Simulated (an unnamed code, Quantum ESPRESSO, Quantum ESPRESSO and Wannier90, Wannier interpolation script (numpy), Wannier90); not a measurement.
**honeycomb InAs sheet capped with I on both sides: spin Hall conductivity from Wannier functions**

Wanted: a Wannier model of honeycomb InAs sheet capped with I on both sides with spin–orbit coupling and its spin Hall conductivity.

Calculated with Quantum ESPRESSO and Wannier90; PBE, plane waves, spinors with spin–orbit coupling; Wannier interpolation.

## 1. Starting point

The cell holds 4 atoms: 1 In, 1 As and 2 I. Cell: a = 4.620 Å, b = 4.620 Å, c = 18.990 Å, α = 90.0°, β = 90.0°, γ = 120.0°. own sheet built from covalent radii, 13 A of vacuum; start for a relaxation. Vacuum lies along c.

 

## 2. Coarse relaxation

The built sheet is only a guess, so atoms and in-plane cell are relaxed first, cheaply: no spin–orbit coupling and a coarse mesh. The height of the cell is held.

input.yaml reads:

```yaml
crystal:
  lattice:
    - [4.619559, 0.0, 0.0]
    - [-2.309779, 4.000655, 0.0]
    - [0.0, 0.0, 18.99]
  atoms:
    - { symbol: In, position: [0.33333333, 0.66666667, 0.51276988] }
    - { symbol: As, position: [0.66666667, 0.33333333, 0.4811743] }
    - { symbol: I, position: [0.33333333, 0.66666667, 0.6607425] }
    - { symbol: I, position: [0.66666667, 0.33333333, 0.34531332] }
kpoints:
  mp_grid: { grid: [4, 4, 1] }
scf:
  occupations: { method: fermi_dirac, width: 0.05 }
  max_iter: 100
  lower_state_search: "off"
hamiltonian:
  xc: pbe
  pseudopotentials: { kind: paw, paw: { folder: soft_1 } }
relax:
  adjacent_minimum: "off"
  f_tol: 0.05
  max_steps: 40
  cell: { fix: [c, alpha, beta] }
```

The run is started by

```
$ dft run input.yaml --threads 4 --pin off --max-ram 10240MiB --backend cpu --events-out ev --progress --plain --runs-dir out
```

Numbers of over 12 decimals in the logs are rounded to 6 here.

The program printed:

```text
Engine: dft, x86_64-unknown-linux-gnu
Pseudopotentials: kind: paw
Pseudopotential: In, paw, valence charge 13, recommended cutoff 420 eV (normal), soft_1/In.paw
Pseudopotential: As, paw, valence charge 15, recommended cutoff 420 eV (normal), soft_1/As.paw
Pseudopotential: I, paw, valence charge 17, recommended cutoff 420 eV (normal), soft_1/I.paw
Functional definition: PBE
[...]
cell:  # Å, volume = 347.5047 Å³
    - [4.596768, -2.872509364198515e-7, 0]
    - [-2.298384, 3.980918, 0]
    - [0, 0, 18.99]
  atoms:
    - { symbol: In, position: [0.333333, 0.666667, 0.517466] }
    - { symbol: As, position: [0.666667, 0.333333, 0.478655] }
    - { symbol: I, position: [0.333333, 0.666667, 0.661009] }
    - { symbol: I, position: [0.666667, 0.333333, 0.342870] }
[key lines of the parts left out:]
SCF converged after 7 iterations
Free energy (F): -25480.905965 eV
Fermi energy:    -0.893354 eV
P = ⅓ Tr σ = -0.0584 GPa (-0.584 kbar)
```

Elapsed: 6.5 s, on 4 threads of AMD EPYC 9R14 (Zen 4), shared host; peak memory 0.73 GiB; 20 s of CPU time.

Relaxation path:

```
step  energy less that of the first step (eV)  largest force component (eV/Å)  pressure (GPa)  volume (Å³)
   1                                   0.0000                          0.7140           -0.12       350.96
   2                                   0.0027                          0.2998           -0.43       346.77
   3                                  -0.0345                          0.2297            0.06       349.18
   4                                  -0.0391                          0.0438           -0.06       347.50
  5*                                  -0.0390                          0.0438           -0.06       347.50
```

Relaxation steps marked * repeat the geometry before them on a plane-wave basis chosen anew for their cell, so energy and pressure can jump there. Relaxation step 2 was tried and not accepted.

Forces are held to the 6 operations that the run works with; a distortion that breaks them can't arise in this run.

```
cell as run  before  after  change
      a (Å)   4.620  4.597  -0.5 %
      b (Å)   4.620  4.597  -0.5 %
```

The atoms that moved most (Å, along periodic axes as changes of fractional coordinates times the final cell, across vacuum about the mean position):

```
atom     dx     dy      dz  length
 In1  0.000  0.000   0.089   0.089
 As2  0.000  0.000  -0.048   0.048
  I4  0.000  0.000  -0.046   0.046
  I3  0.000  0.000   0.005   0.005
```

Final coordinates:

```xyz
4
Lattice="4.5968 0.0000 0.0000 -2.2984 3.9809 0.0000 0.0000 0.0000 18.9900" Properties=species:S:1:pos:R:3
In    0.0000    2.6539    9.8267
As    2.2984    1.3270    9.0897
I     0.0000    2.6539   12.5526
I     2.2984    1.3270    6.5111
```

## 3. Relaxation

A finer mesh and a tighter force limit carry the relaxation on; a new start also renews the basis for the changed cell.

input.yaml, the sections that differ from step 2:

```yaml
crystal:
  lattice:
    - [4.596767834, -2.873e-07, 0.0]
    - [-2.2983836682, 3.9809178631, 0.0]
    - [0.0, 0.0, 18.99]
  atoms:
    - { symbol: In, position: [0.3333333333, 0.6666666667, 0.5174657677] }
    - { symbol: As, position: [0.6666666667, 0.3333333333, 0.4786550486] }
    - { symbol: I, position: [0.3333333333, 0.6666666667, 0.6610094338] }
    - { symbol: I, position: [0.6666666667, 0.3333333333, 0.3428697499] }
kpoints:
  mp_grid: { grid: [6, 6, 1] }
relax:
  adjacent_minimum: "off"
  f_tol: 0.01
  max_steps: 60
  cell: { fix: [c, alpha, beta] }
# scf, hamiltonian: as in step 2
```

The program printed:

```text
[...]
Crystal: 4 atoms, lattice volume = 347.505 Å³
Basis set: ecut = 420 eV, 6837 PW (Γ), exchange–correlation on 64×64×256 points (8 copies of the dense FFT grid, shifted against one another)
Bands: 38, of which v1, the nominal top of the filled ones, is band 31 counted from 1 (30 counted from 0)
Symmetry: 6 space group operations
[...]
k-points: 7 of 36 (time reversal used)
[...]
--- Relaxed structure (5 steps of the walk, 5 accepted, 1 SCFs on fresh bases) ---
[...]
cell:  # Å, volume = 341.8105 Å³
    - [4.558951, -2.849312182676609e-7, 0]
    - [-2.279475, 3.948167, 0]
    - [0, 0, 18.99]
  atoms:
    - { symbol: In, position: [0.333333, 0.666667, 0.518548] }
    - { symbol: As, position: [0.666667, 0.333333, 0.477879] }
    - { symbol: I, position: [0.333333, 0.666667, 0.661250] }
    - { symbol: I, position: [0.666667, 0.333333, 0.342323] }
[key lines of the parts left out:]
SCF converged after 6 iterations
Free energy (F): -25480.947501 eV
Fermi energy:    -0.752542 eV
P = ⅓ Tr σ = -0.0018 GPa (-0.018 kbar)
```

Elapsed: 9.7 s, on 4 threads; peak memory 0.8 GiB; 35 s of CPU time.

Relaxation path:

```
step  energy less that of the first step (eV)  largest force component (eV/Å)  pressure (GPa)  volume (Å³)
   1                                   0.0000                          0.1378           -0.13       347.50
   2                                  -0.0018                          0.0767           -0.12       343.46
   3                                  -0.0038                          0.0450            0.00       342.91
   4                                  -0.0041                          0.0135           -0.01       342.33
   5                                  -0.0041                          0.0008            0.00       341.81
  6*                                  -0.0039                          0.0008            0.00       341.81
```

Relaxation steps marked * repeat the geometry before them on a plane-wave basis chosen anew for their cell, so energy and pressure can jump there.

The run keeps the 6 symmetry operations that it works with, so distortions that break them were not tested.

```
cell as run  before  after  change
      a (Å)   4.597  4.559  -0.8 %
      b (Å)   4.597  4.559  -0.8 %
```

The atoms that moved most (Å, along periodic axes as changes of fractional coordinates times the final cell, across vacuum about the mean position):

```
atom     dx     dy      dz  length
 In1  0.000  0.000   0.021   0.021
 As2  0.000  0.000  -0.015   0.015
  I4  0.000  0.000  -0.010   0.010
```

Final coordinates:

```cif
data_structure
_symmetry_space_group_name_H-M 'P 1'
_symmetry_Int_Tables_number 1
_cell_length_a 4.5590
_cell_length_b 4.5590
_cell_length_c 18.9900
_cell_angle_alpha 90.000
_cell_angle_beta 90.000
_cell_angle_gamma 120.000
_cell_volume 341.81
loop_
_atom_site_label
_atom_site_type_symbol
_atom_site_fract_x
_atom_site_fract_y
_atom_site_fract_z
_atom_site_occupancy
In1 In 0.33333 0.66667 0.51855 1
As2 As 0.66667 0.33333 0.47788 1
I3 I 0.33333 0.66667 0.66125 1
I4 I 0.66667 0.33333 0.34232 1
```

The relaxations use PAW potentials, the runs below norm-conserving ones.

## 4. The state with spin–orbit coupling

A spin Hall current needs spin–orbit coupling here, so the states are spinors from the start. The run fixes the density and the energy scale for the windows of the Wannier step.

scf.in reads:

```
&control
  calculation = 'scf', prefix = 'w', outdir = './tmp', pseudo_dir = './pseudo'
/
&system
  ibrav = 0, nat = 4, ntyp = 3
  ecutwfc = 71
  occupations = 'smearing', smearing = 'fd', degauss = 0.003675
  nbnd = 55
  noncolin = .true., lspinorb = .true.
/
&electrons
  conv_thr = 1e-09, mixing_beta = 0.4, mixing_mode = 'plain', electron_maxstep = 100
/
CELL_PARAMETERS angstrom
 4.55895095 -0.00000028 -0.00000000
 -2.27947523 3.94816748 0.00000000
 -0.00000000 0.00000000 18.99000000
ATOMIC_SPECIES
 In 1.0 In.upf
 As 1.0 As.upf
 I 1.0 I.upf
ATOMIC_POSITIONS crystal
 In 0.33333333 0.66666667 0.51854770
 As 0.66666667 0.33333333 0.47787940
 I 0.33333333 0.66666667 0.66125037
 I 0.66666667 0.33333333 0.34232252
K_POINTS automatic
 5 5 1 0 0 0
```

The run is started by

```
$ OMP_NUM_THREADS=1 mpirun -n 4 pw.x -nk 4 -in scf.in > scf.out
```

The program printed:

```text
[excerpt: banner, timings and solver notes left out]
Program PWSCF v.7.5 starts
     bravais-lattice index     =            0
     lattice parameter (alat)  =       8.6152  a.u.
     unit-cell volume          =    2306.6518 (a.u.)^3
     number of atoms/cell      =            4
     number of atomic types    =            3
     number of electrons       =        42.00
     number of Kohn-Sham states=           55
     kinetic-energy cutoff     =      71.0000  Ry
     charge density cutoff     =     284.0000  Ry
     scf convergence threshold =      1.0E-09
     mixing beta               =       0.4000
     number of iterations used =            8  plain     mixing
     Exchange-correlation= PBE
                           (   1   4   3   4   0   0   0)
     Non magnetic calculation with spin-orbit
     celldm(1)=   8.615169  celldm(2)=   0.000000  celldm(3)=   0.000000
     celldm(4)=   0.000000  celldm(5)=   0.000000  celldm(6)=   0.000000
     crystal axes: (cart. coord. in units of alat)
               a(1) = (   1.000000  -0.000000  -0.000000 )
               a(2) = (  -0.500000   0.866025   0.000000 )
               a(3) = (  -0.000000   0.000000   4.165432 )
     reciprocal axes: (cart. coord. in units 2 pi/alat)
               b(1) = (  1.000000  0.577350  0.000000 )
               b(2) = (  0.000000  1.154701  0.000000 )
               b(3) = (  0.000000  0.000000  0.240071 )
     PseudoPot. # 1 for In read from file:
     ./pseudo/In.upf
     Pseudo is Norm-conserving + core correction, Zval = 13.0
     Generated using ONCVPSP code by D. R. Hamann
     PseudoPot. # 2 for As read from file:
     ./pseudo/As.upf
     Pseudo is Norm-conserving + core correction, Zval = 15.0
     Generated using ONCVPSP code by D. R. Hamann
     PseudoPot. # 3 for I  read from file:
     ./pseudo/I.upf
     Pseudo is Norm-conserving + core correction, Zval =  7.0
     Generated using ONCVPSP code by D. R. Hamann
     atomic species   valence    mass     pseudopotential
     In               13.00     1.00000     In( 1.00)
     As               15.00     1.00000     As( 1.00)
     I                 7.00     1.00000     I ( 1.00)
      6 Sym. Ops. (no inversion) found
   Cartesian axes
     site n.     atom                  positions (alat units)
         1        In     tau(   1) = (   0.0000000   0.5773503   2.1599752  )
[... cut ...]
   -36.4920 -36.4920 -16.0350 -16.0220 -16.0011 -15.9977 -15.2431 -15.2171
   -15.1649 -15.1552 -15.1168 -15.1145 -13.8180 -13.8165 -12.5192 -12.5191
   -11.0998 -11.0987  -6.4878  -6.4865  -4.8730  -4.8142  -3.9328  -3.8245
    -3.4947  -3.4784  -2.9884  -2.9466  -2.7215  -2.6131  -2.0218  -2.0205
    -1.4904  -1.4810   0.1852   0.2056   0.9632   0.9775   2.5928   2.5965
     4.4190   4.4506   4.7627   4.7646   4.8381   4.8753   5.1622
          k = 0.2000 0.3464 0.0000 ( 23291 PWs)   bands (ev):
   -37.3699 -37.3699 -37.2501 -37.2501 -36.6506 -36.6506 -36.5914 -36.5914
   -36.4921 -36.4921 -16.0406 -16.0154 -16.0092 -15.9880 -15.2580 -15.1973
   -15.1684 -15.1512 -15.1216 -15.1130 -13.8481 -13.8427 -12.5445 -12.5443
   -11.1636 -11.1600  -6.2856  -6.2629  -4.7911  -4.6995  -4.0130  -3.8489
    -3.6861  -3.4686  -2.8293  -2.7823  -2.6101  -2.4899  -2.1046  -1.9917
    -1.6958  -1.6224   0.5325   0.6147   1.3644   1.4777   2.7184   2.8742
     3.2329   3.2649   4.3496   4.4057   4.7618   4.8246   5.2487
          k = 0.2000 0.5774 0.0000 ( 23238 PWs)   bands (ev):
   -37.3697 -37.3697 -37.2498 -37.2498 -36.6503 -36.6503 -36.5914 -36.5913
   -36.4917 -36.4916 -16.0414 -16.0227 -16.0093 -15.9818 -15.2670 -15.1994
   -15.1639 -15.1562 -15.1221 -15.1121 -13.7763 -13.7697 -12.4802 -12.4801
   -10.9944 -10.9903  -6.6444  -6.6052  -4.8218  -4.8055  -4.3194  -4.1875
    -3.8386  -3.6154  -3.0105  -2.9827  -2.8002  -2.6021  -2.3411  -2.2509
    -1.9259  -1.8585   0.6653   0.7289   1.5999   1.6929   2.8185   2.8769
     3.9247   3.9866   4.6330   4.7376   5.4784   5.4938   5.6452
     the Fermi energy is    -1.0246 ev
!    total energy              =    -396.76936084 Ry
     estimated scf accuracy    <          6.7E-10 Ry
     smearing contrib. (-TS)   =      -0.00024213 Ry
     internal energy E=F+TS    =    -396.76911871 Ry
     The total energy is F=E-TS. E is the sum of the following terms:
     one-electron contribution =   -1147.38357145 Ry
     hartree contribution      =     583.59335793 Ry
     xc contribution           =    -103.33030204 Ry
     ewald contribution        =     270.35139685 Ry
     convergence has been achieved in  11 iterations
     XML data file, charge density, pseudopotentials, collected wavefunctions
     Called by init_run:
     Called by electrons:
     Called by c_bands:
     Called by *egterg:
     Called by h_psi:
     General routines
     Parallel routines
=------------------------------------------------------------------------------=
   JOB DONE.
=------------------------------------------------------------------------------=
=------------------------------------------------------------------------------=
   JOB DONE.
=------------------------------------------------------------------------------=
```

This step gave:

* Fermi energy: -1.025 eV

The run, held to time reversal, converged; its Fermi energy lies at -1.02 eV on this program's zero.

## 5. States along a path

A path that lies mostly off the mesh serves as the test of the interpolation.

bands.in reads:

```
&control
  calculation = 'bands', prefix = 'w', outdir = './tmp', pseudo_dir = './pseudo', verbosity = 'low'
/
&system
  ibrav = 0, nat = 4, ntyp = 3
  ecutwfc = 71
  occupations = 'smearing', smearing = 'fd', degauss = 0.003675
  nbnd = 55
  noncolin = .true., lspinorb = .true.
/
&electrons
  conv_thr = 1e-09, mixing_beta = 0.4, mixing_mode = 'plain', electron_maxstep = 100, diago_full_acc = .true.
/
CELL_PARAMETERS angstrom
 4.55895095 -0.00000028 -0.00000000
 -2.27947523 3.94816748 0.00000000
 -0.00000000 0.00000000 18.99000000
ATOMIC_SPECIES
 In 1.0 In.upf
 As 1.0 As.upf
 I 1.0 I.upf
ATOMIC_POSITIONS crystal
 In 0.33333333 0.66666667 0.51854770
 As 0.66666667 0.33333333 0.47787940
 I 0.33333333 0.66666667 0.66125037
 I 0.66666667 0.33333333 0.34232252
K_POINTS crystal_b
4
 0.00000000 0.00000000 0.00000000 10
 0.50000000 0.00000000 -0.00000000 10
 0.33333333 0.33333333 0.00000000 10
 0.00000000 0.00000000 0.00000000 10
```

The run is started by

```
$ OMP_NUM_THREADS=1 mpirun -n 4 pw.x -nk 4 -in bands.in > bands.out
```

The program printed:

```text
[excerpt: banner, timings and solver notes left out]
[banner, memory and clock lines left out]
     bravais-lattice index     =            0
     lattice parameter (alat)  =       8.6152  a.u.
     unit-cell volume          =    2306.6518 (a.u.)^3
     number of atoms/cell      =            4
     number of atomic types    =            3
     number of electrons       =        42.00
     number of Kohn-Sham states=           55
     kinetic-energy cutoff     =      71.0000  Ry
     charge density cutoff     =     284.0000  Ry
     Exchange-correlation= PBE
[...]
-37.3700 -37.3700 -37.2505 -37.2505 -36.6506 -36.6506 -36.5916 -36.5916
   -36.4925 -36.4925 -16.0256 -16.0256 -15.9979 -15.9979 -15.2195 -15.2195
   -15.1548 -15.1548 -15.1085 -15.1085 -14.0538 -14.0538 -12.7214 -12.7214
   -11.5240 -11.5240  -5.8139  -5.8139  -3.8352  -3.8352  -3.1131  -3.1131
    -2.7079  -2.7079  -2.1108  -2.1108  -1.4747  -1.4747  -1.3807  -1.3807
    -1.1872  -1.1872  -0.9136  -0.9136   0.4745   0.4745   2.7448   2.7448
     3.0192   3.0192   3.2746   3.2746   3.5545   3.5545   4.3271
     XML data file, pseudopotentials, collected wavefunctions
```

## 6. States on the Wannier mesh

This interface needs every point of a uniform mesh, without symmetry, and many empty states for the outer window.

nscf.in reads:

```
&control
  calculation = 'nscf', prefix = 'w', outdir = './tmp', pseudo_dir = './pseudo', verbosity = 'low'
/
&system
  ibrav = 0, nat = 4, ntyp = 3
  ecutwfc = 71
  occupations = 'smearing', smearing = 'fd', degauss = 0.003675
  nbnd = 127
  noncolin = .true., lspinorb = .true.
  nosym = .true., noinv = .true.
/
&electrons
  conv_thr = 1e-09, mixing_beta = 0.4, mixing_mode = 'plain', electron_maxstep = 100, diago_full_acc = .true.
/
CELL_PARAMETERS angstrom
 4.55895095 -0.00000028 -0.00000000
 -2.27947523 3.94816748 0.00000000
 -0.00000000 0.00000000 18.99000000
ATOMIC_SPECIES
 In 1.0 In.upf
 As 1.0 As.upf
 I 1.0 I.upf
ATOMIC_POSITIONS crystal
 In 0.33333333 0.66666667 0.51854770
 As 0.66666667 0.33333333 0.47787940
 I 0.33333333 0.66666667 0.66125037
 I 0.66666667 0.33333333 0.34232252
K_POINTS crystal
16
 0.0000000000 0.0000000000 0.0000000000 0.06250000
 0.0000000000 0.2500000000 0.0000000000 0.06250000
 0.0000000000 0.5000000000 0.0000000000 0.06250000
 ... (the rest of the uniform mesh)
```

The run is started by

```
$ OMP_NUM_THREADS=1 mpirun -n 4 pw.x -nk 4 -in nscf.in > nscf.out
```

The program printed:

```text
[excerpt: banner, timings and solver notes left out]
[banner, memory and clock lines left out]
     bravais-lattice index     =            0
     lattice parameter (alat)  =       8.6152  a.u.
     unit-cell volume          =    2306.6518 (a.u.)^3
     number of atoms/cell      =            4
     number of atomic types    =            3
     number of electrons       =        42.00
     number of Kohn-Sham states=          127
     kinetic-energy cutoff     =      71.0000  Ry
     charge density cutoff     =     284.0000  Ry
[...]
10.2575  10.2743  10.5277  10.5584  10.8277  10.8478  11.3504  11.3578
    11.4464  11.4767  11.6101  11.6241  11.7772  11.7912  12.1489  12.1908
    12.3127  12.3540  12.6275  12.6665  12.8446  12.8616  13.2087  13.2343
    13.4959  13.4997  13.5734  13.5846  13.7392  13.7689  14.0350  14.0823
    14.2418  14.2567  14.5772  14.5782  14.8627  14.8746  15.2610
     the Fermi energy is    -1.0412 ev
     (compare with:    -1.0246 eV, computed in scf)
     XML data file, pseudopotentials, collected wavefunctions
```

## 7. Overlaps, projections and spin matrices

Overlaps between neighbouring points give spreads and the position operator; the spin matrices serve the spin current.

pw2wan.in reads:

```
&inputpp
  outdir = './tmp', prefix = 'w', seedname = 'w'
  write_mmn = .true., write_amn = .true., write_spn = .true., spn_formatted = .true.
/
```

The run is started by

```
$ OMP_NUM_THREADS=1 mpirun -n 4 pw2wannier90.x -in pw2wan.in > pw2wannier90.out
```

The program printed:

```text
[excerpt: banner, timings and solver notes left out]
[banner, memory and clock lines left out]
     Reading nscf_save data
     ./tmp/w.save/
     IMPORTANT: XC functional enforced from input :
     Exchange-correlation= PBE
                           (   1   4   3   4   0   0   0)
     Any further DFT definition will be discarded
     Please, verify this is what you really want
     Reading collected, re-writing distributed wavefunctions
      Spin CASE ( non-collinear )
  Wannier mode is: standalone
  -----------------
  *** Reading nnkp
  -----------------
[...]
-0.000005    0.577353    2.159985  1  1  1    1.000000
[... cut ...]
  *** Compute  A projections
  Number of local k points =       16
  AMN calculated
  ---------------
  *** Compute  M
  ---------------
  Number of local k points =       16
  MMN calculated
  ------------------
  *** Compute  Spin
  ------------------
  Number of local k points =       16
  SPIN calculated
  *** Orbital terms are not computed
  *** SHC terms are not computed
  ----------------
  *** Write bands
  ----------------
  *** Plot info is not printed
  *** Parity info is not printed
  ------------
  *** Stop pp
  ------------
     Internal routines:
     Internal routines:
```

(Part 1 of 3 ends here.)

[Logs and program files are shortened in this print: banners, set-up blocks, solver, clock and traceback lines can be left out without a mark of their own.]

[Logs are printed without paths, hosts, clocks, repeated set-up lines and the standing remarks that a program may print on its own settings, such as how far it seeks lower states.]

[Hosts, paths, dates, database ids (printed as entryN), source tags and the programs' standing remarks are cut or masked in the printed files.]

[Where a cell is said to come from a database of computed structures, the database is the Materials Project.]

[Lattice constants of own cells that a recipe calls measured were typed without a cited source.]
